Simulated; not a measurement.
# Metal on semiconductor: Si/CaF2/NiSi2, part 2 of 2

Wanted: barrier heights, local density of states and T(E) for Si/CaF2/NiSi2. The semiconductor is Si diamond(111), undoped, with its far face capped by hydrogen, and the metal is NiSi2 fluorite(111), with CaF2 fluorite(111) between them (whole trilayers). After relaxation the nearest pair at the metal is Si–F at 3.74 Å, at a slant, too long for a bond. The common net has a side of 3.868 Å, which strains the semiconductor by +0.0 %, the layer between by -0.7 % and the metal by +0.7 %, against typed lattice constants near PBE's. The first steps treat the bulk crystals alone.

PBE DFT, plane waves, PAW files (the session's first sound run).

So far. Step 5 (T(E) from the semiconductor into the metal, atomic …): The semiconductor's channels close between -0.35 and +0.30 eV. In the worse lead the potential repeats within 9.7 meV, which the program lets pass. Step 6 (The contact's transmission, atomic planes in the …): The semiconductor's channels close between -0.35 and +0.30 eV. In the worse lead the potential repeats within 9.7 meV, which the program lets pass.

## 7. The contact's transmission, atomic planes in the barrier 12, gap between the electrodes 17.22 Å

System of this step: Si/CaF2/NiSi2. The cell holds 59 atoms: 37 Si, 8 F, 4 Ca, 9 Ni and 1 H. Its edges and angles: a = 3.868 Å, b = 3.868 Å, c = 101.584 Å, α = 90.0°, β = 90.0°, γ = 120.0°. Regions: left electrode, 20 atoms (20 Si); barrier, 12 atoms (8 F and 4 Ca); right electrode, 26 atoms (17 Si and 9 Ni). Vacuum lies along c.

File input.yaml:

```yaml
crystal:
  lattice:
    - [3.868, 0.0, 0.0]
    - [-1.934, 3.3497862618, 0.0]
    - [0.0, 0.0, 101.5836199462]
  atoms:
    - { symbol: Si, position: [0.66666667, 0.33333333, 0.1525836548] }
    - { symbol: Si, position: [0.0, 0.0, 0.1603556608] }
    - { symbol: Si, position: [0.0, 0.0, 0.1836716788] }
    - { symbol: Si, position: [0.33333333, 0.66666667, 0.1914436848] }
    - { symbol: Si, position: [0.33333333, 0.66666667, 0.2147597027] }
    - { symbol: Si, position: [0.66666667, 0.33333333, 0.2225317087] }
    - { symbol: Si, position: [0.66666667, 0.33333333, 0.2458477267] }
    - { symbol: Si, position: [0.0, 0.0, 0.2536197327] }
[... 47 atom lines left out ...]
    - { symbol: Si, position: [0.33333333, 0.66666667, 0.8389616987] }
    - { symbol: Si, position: [0.0, 0.0, 0.8544275448] }
    - { symbol: Ni, position: [0.33333333, 0.66666667, 0.8621825053] }
    - { symbol: H, position: [0.66666667, 0.33333333, 0.1378174947] }
kpoints:
  mp_grid: { grid: [8, 8, 1] }
scf:
  occupations: { method: fermi_dirac, width: 0.1 }
  max_iter: 150
hamiltonian:
  xc: pbe
efield:
  axis: 3
  dipole_correction: true
output:
  transmission:
    kmesh: [12, 12]
    e_range: [-2.5, 2.5]
    de: 0.05
    leads: [[8, 10], [44, 47]]
  dos: { projected: true, e_range: [-6, 5], de: 0.05 }
  write_potential: true
  write_density: true
  volumetric_format: npy
```

Launch:

```sh
$ dft run input.yaml --threads 8 --pin off --max-ram 24576MiB --backend cpu --events-out ev --progress --plain --runs-dir out
```

Run time: 3.8 min. Hardware: 8 threads of Intel Xeon Platinum 8375C at 2.90GHz (Ice Lake), shared host; peak memory 12 GiB.

One spin. Transmission, zone mean against energy, zero at the Fermi level:

```csv
energy (eV),"transmission, zone mean"
-2.400,3.6e-9
-2.200,2.6e-9
-2.000,2.2e-9
-1.800,2.2e-9
-1.600,2.0e-9
-1.400,1.8e-9
-1.200,1.8e-9
-1.000,1.8e-9
-0.800,1.8e-9
-0.600,1.7e-9
-0.400,2.5e-18
-0.200,0
0.000,0
0.200,0
0.400,2.3e-12
0.600,1.6e-11
0.800,1.6e-11
1.000,4.5e-11
1.200,8.1e-10
1.400,5.2e-9
1.600,1.2e-8
1.800,3.7e-9
2.000,1.9e-8
2.100,4.2e-7
2.200,4.3e-7
2.300,6.3e-7
2.400,3.0e-7
```

The semiconductor's channels close between -0.35 and +0.30 eV. In the worse lead the potential repeats within 9.7 meV, which the program lets pass.

## 8. The series together

Times are for 8 threads of Intel Xeon Platinum 8375C at 2.90GHz (Ice Lake), shared host. The series side by side:

```csv
no.,gap between the electrodes (Å),potential step in the lower lead (meV),time,memory (GiB)
1,10.83,2.3,3.2 min,10
2,14.02,2.4,3.5 min,11
3,17.22,2.3,3.8 min,12
```

The runs together. The transmission, zone mean by energy, zero at the Fermi level:

```csv
energy (eV),10.83,14.02,17.22
-2.50,5.4e-6,1.8e-7,4.5e-9
-2.35,4.6e-6,1.4e-7,3.3e-9
-2.25,4.3e-6,1.2e-7,2.8e-9
-2.10,4.1e-6,1.1e-7,2.4e-9
-1.95,4.2e-6,1.1e-7,2.2e-9
-1.80,4.5e-6,1.1e-7,2.2e-9
-1.70,4.5e-6,1.0e-7,2.1e-9
-1.55,4.4e-6,9.5e-8,1.9e-9
-1.40,4.4e-6,9.2e-8,1.8e-9
-1.30,4.1e-6,8.8e-8,1.8e-9
-1.15,4.8e-6,9.7e-8,1.9e-9
-1.00,4.7e-6,9.0e-8,1.8e-9
-0.90,4.0e-6,8.4e-8,1.7e-9
-0.75,4.0e-6,8.6e-8,1.8e-9
-0.60,3.1e-6,7.5e-8,1.7e-9
-0.45,6.4e-7,1.3e-8,2.5e-10
-0.35,5.3e-13,6.7e-15,3.3e-18
-0.20,0,0,0
-0.05,0,0,0
0.00,0,0,0
0.05,0,0,0
0.20,0,0,0
0.35,4.2e-8,3.1e-10,1.1e-12
0.45,3.6e-7,2.8e-9,8.9e-12
0.60,4.1e-7,5.1e-9,1.6e-11
0.75,4.4e-7,4.5e-9,1.6e-11
0.90,5.3e-7,4.9e-9,2.1e-11
1.00,7.9e-7,7.5e-9,4.5e-11
1.15,1.1e-6,1.2e-8,1.7e-10
1.30,2.6e-6,6.8e-8,2.6e-9
1.40,4.4e-6,1.3e-7,5.2e-9
1.55,6.3e-6,2.2e-7,1.0e-8
1.70,8.6e-6,3.3e-7,1.7e-8
1.80,8.2e-6,1.2e-7,3.7e-9
1.95,4.2e-5,8.8e-7,2.3e-8
2.10,2.9e-4,1.1e-5,4.2e-7
2.20,2.7e-4,1.0e-5,4.3e-7
2.25,1.0e-4,4.0e-6,2.0e-7
2.30,1.9e-4,1.0e-5,6.3e-7
2.35,8.2e-5,3.1e-6,1.6e-7
2.50,2.1e-4,8.9e-6,5.1e-7
```

## 9. The first cell with another functional, cutoff 500 eV

This step: r2SCAN DFT, plane waves, PAW files; ballistic transmission by layer matching between semi-infinite leads.

System of this step: Si/CaF2/NiSi2. The cell holds 53 atoms: 37 Si, 4 F, 2 Ca, 9 Ni and 1 H. Cell: a = 3.868 Å, b = 3.868 Å, c = 95.191 Å, α = 90.0°, β = 90.0°, γ = 120.0°. Regions: left electrode, 20 atoms (20 Si); barrier, 6 atoms (4 F and 2 Ca); right electrode, 26 atoms (17 Si and 9 Ni). Vacuum lies along c.

r2SCAN opens the gap somewhat, so the first cell is run again with it to see how the barriers share the change.

File input.yaml:

```yaml
crystal:
  lattice:
    - [3.868, 0.0, 0.0]
    - [-1.934, 3.3497862618, 0.0]
    - [0.0, 0.0, 95.190622691]
  atoms:
    - { symbol: Si, position: [0.66666667, 0.33333333, 0.1628311651] }
    - { symbol: Si, position: [0.0, 0.0, 0.1711251386] }
    - { symbol: Si, position: [0.0, 0.0, 0.1960070591] }
    - { symbol: Si, position: [0.33333333, 0.66666667, 0.2043010326] }
    - { symbol: Si, position: [0.33333333, 0.66666667, 0.2291829532] }
    - { symbol: Si, position: [0.66666667, 0.33333333, 0.2374769267] }
    - { symbol: Si, position: [0.66666667, 0.33333333, 0.2623588472] }
    - { symbol: Si, position: [0.0, 0.0, 0.2706528207] }
[... 41 atom lines left out ...]
    - { symbol: Si, position: [0.66666667, 0.33333333, 0.8281463747] }
    - { symbol: Si, position: [0.33333333, 0.66666667, 0.8446509063] }
    - { symbol: Ni, position: [0.66666667, 0.33333333, 0.8529266896] }
    - { symbol: H, position: [0.66666667, 0.33333333, 0.1470733104] }
kpoints:
  mp_grid: { grid: [8, 8, 1] }
scf:
  occupations: { method: fermi_dirac, width: 0.1 }
  max_iter: 150
hamiltonian:
  xc: r2scan
efield:
  axis: 3
  dipole_correction: true
output:
  transmission:
    kmesh: [12, 12]
    e_range: [-2.5, 2.5]
    de: 0.05
    leads: [[8, 10], [38, 41]]
  dos: { projected: true, e_range: [-6, 5], de: 0.05 }
  write_potential: true
  write_density: true
  volumetric_format: npy
```

It took 5.7 min on 8 threads; peak memory 15 GiB; 42 min of CPU time.

Numbers from this step:

| Property | Result |
| --- | --- |
| free energy | -83169.5523 eV |
| Fermi energy | 4.833 eV |
| channels of the upper lead | 0.9514 |
| potential step in the lower lead | 3 meV |
| potential step in the upper lead | 8.1 meV |
| work function, upper face | 4.009 eV |
| work function, lower face | 4.383 eV |
| dipole moment | 0.02675 e·Å |
| dipole field | 0.003925 V/Å |

One spin. The transmission, zone mean by energy, zero at the Fermi level:

```csv
energy (eV),"transmission, zone mean"
-2.50,3.0e-6
-2.35,2.9e-6
-2.25,2.9e-6
-2.10,2.9e-6
-1.95,3.1e-6
-1.80,3.2e-6
-1.70,3.1e-6
-1.55,3.2e-6
-1.40,2.8e-6
-1.30,3.2e-6
-1.15,3.2e-6
-1.00,2.8e-6
-0.90,2.9e-6
-0.75,2.1e-6
-0.60,1.6e-6
-0.45,1.7e-7
-0.35,0
-0.20,0
-0.05,0
0.00,0
0.05,0
0.20,0
0.35,0
0.45,6.5e-8
0.60,3.4e-7
0.75,3.2e-7
0.90,2.8e-7
1.00,3.5e-7
1.15,6.0e-7
1.30,8.0e-7
1.40,9.6e-7
1.55,2.3e-6
1.70,4.3e-6
1.80,2.9e-6
1.95,6.0e-6
2.00,1.6e-4
2.10,2.3e-5
2.20,1.0e-4
2.25,5.3e-5
2.35,7.6e-5
2.40,1.7e-4
2.50,6.2e-5
```

One spin. Open channels, zone mean against energy, zero at the Fermi level:

```csv
energy (eV),lower lead,upper lead
-2.400,1.63,1.76
-2.200,1.59,1.84
-2.000,1.47,1.80
-1.800,1.34,1.63
-1.600,1.02,1.59
-1.400,0.729,1.31
-1.200,0.646,1.10
-1.000,0.354,1.02
-0.800,0.312,0.938
-0.600,0.146,0.688
-0.400,0.0208,0.604
-0.200,0,0.951
0.000,0,0.951
0.200,0,1.16
0.400,0.0417,1.37
0.600,0.125,1.53
0.800,0.333,1.67
1.000,0.5,1.80
1.200,0.75,2.01
1.400,0.944,1.67
1.600,1.32,1.49
1.800,1.49,0.757
2.000,1.99,0.938
2.200,2.15,2.45
2.400,2.30,2.85
```

Projected DOS an atom over height of the atomic layer and energy from the Fermi level. Layers: H Si Si Si Si Si Si Si Si Si Si Si Si Si Si Si Si Si Si Si Si F Ca F F Ca F Si Ni Si Si Ni Si Si Ni Si Si Ni Si Si Ni Si Si Ni Si Si Ni Si Si Ni Si Si Ni; projections on atoms miss part of the total, and the computed bands can run out at the top of the range; a column is the mean of 4 neighbouring layers, the last of those left over.

Ten even steps from '0' (0.00 states/eV) to '9' (6.46 states/eV), each cell a mean:
```
00000000000000
00000000000000
00000000000000
00000000000000
00000000000000
00000000000000
00000000000000
00000000000000
00000000000000
00000000000000
00000000000001
00000000000001
00000000000003
00000000000009
00001001001005
00111001011112
01110004223221
00000112112110
00000331001010
00000111111110
00000111111100
00000110000000
```
Columns: height of the atomic layer (Å) from 16.1 to 81.2 (not evenly spaced); rows upwards: energy from the Fermi level (eV) from -6 to 5.

The semiconductor's channels close between -0.40 and +0.40 eV. In the worse lead the potential repeats within 8.1 meV, which the program lets pass.

## 10. A repeat with changed settings

This step: PBE DFT, plane waves, PAW files; ballistic transmission by layer matching between semi-infinite leads; changed: kpoints.mp_grid = "Mp_grid".

This run repeats an earlier one, its twin (the mis run, 6 atomic planes between the electrodes), with two settings changed (kpoints.mp_grid.grid, kpoints.Mp_grid.grid; files written aside). The setting was drawn as a possible misstep, on purpose. Where the input is shown as a difference, that is against the step before, not the twin.

Edit input.yaml of step 9 so:

```diff
@@ -60,3 +60,3 @@
 kpoints:
-  mp_grid: { grid: [8, 8, 1] }
+  Mp_grid: { grid: [8, 8, 1] }
 scf:
@@ -65,3 +65,3 @@
 hamiltonian:
-  xc: r2scan
+  xc: pbe
 efield:
```

Wall time 0.03 s (8 threads); peak memory 0.028 GiB.

The input was rejected at the start.

The program's message: “Error: YAML parse error: error: line 61 column 3: unknown field `Mp_grid`, expected one of mp_grid, list, band_path, initial_grid, further_shifts”

A key was misspelt on purpose.

## 11. Results

| Item | Value |
| --- | --- |
| valence edge of the semiconductor lead against the Fermi level, 6 planes | -0.35 eV |
| conduction edge of the semiconductor lead against the Fermi level, 6 planes | +0.30 eV |
| valence edge of the semiconductor lead against the Fermi level, 9 planes | -0.35 eV |
| conduction edge of the semiconductor lead against the Fermi level, 9 planes | +0.30 eV |
| valence edge of the semiconductor lead against the Fermi level, 12 planes | -0.35 eV |
| conduction edge of the semiconductor lead against the Fermi level, 12 planes | +0.30 eV |
| valence edge of the semiconductor lead against the Fermi level, r2SCAN | -0.40 eV |
| conduction edge of the semiconductor lead against the Fermi level, r2SCAN | +0.40 eV |

The metal's Fermi level lies in the gap of the semiconductor, 0.30 eV under the first conduction channel and 0.35 eV over the last valence one, as read in the lead, away from the contact; bands can bend on the way there. The edges are read from the typed mesh and energy grid, to 0.05 eV at best. Adding 6 atomic planes to the layer under the metal moves the conduction edge by +0.00 eV, about one grid step or less. r2SCAN moves the edges to -0.40 and +0.40 eV, 0.80 eV apart on the grid against 0.65 eV. The semiconductor is undoped and only a few nanometres thick, with its far face capped by hydrogen. A semilocal functional narrows gaps, and the two barriers add up to the gap, so their sum is too small. No spin-orbit coupling, phonons, disorder or image charges enter; the interfaces are ordered, one cell wide and lattice-matched by strain. Semilocal gaps are too small, which can bring a band edge of the barrier nearer to the Fermi level than it is.

[Logs are printed without paths, hosts, clocks, repeated set-up lines and the standing remarks that a program may print on its own settings, such as how far it seeks lower states.]

[Hosts, paths, dates, database ids (printed as entryN), source tags and the programs' standing remarks are cut or masked in the printed files.]
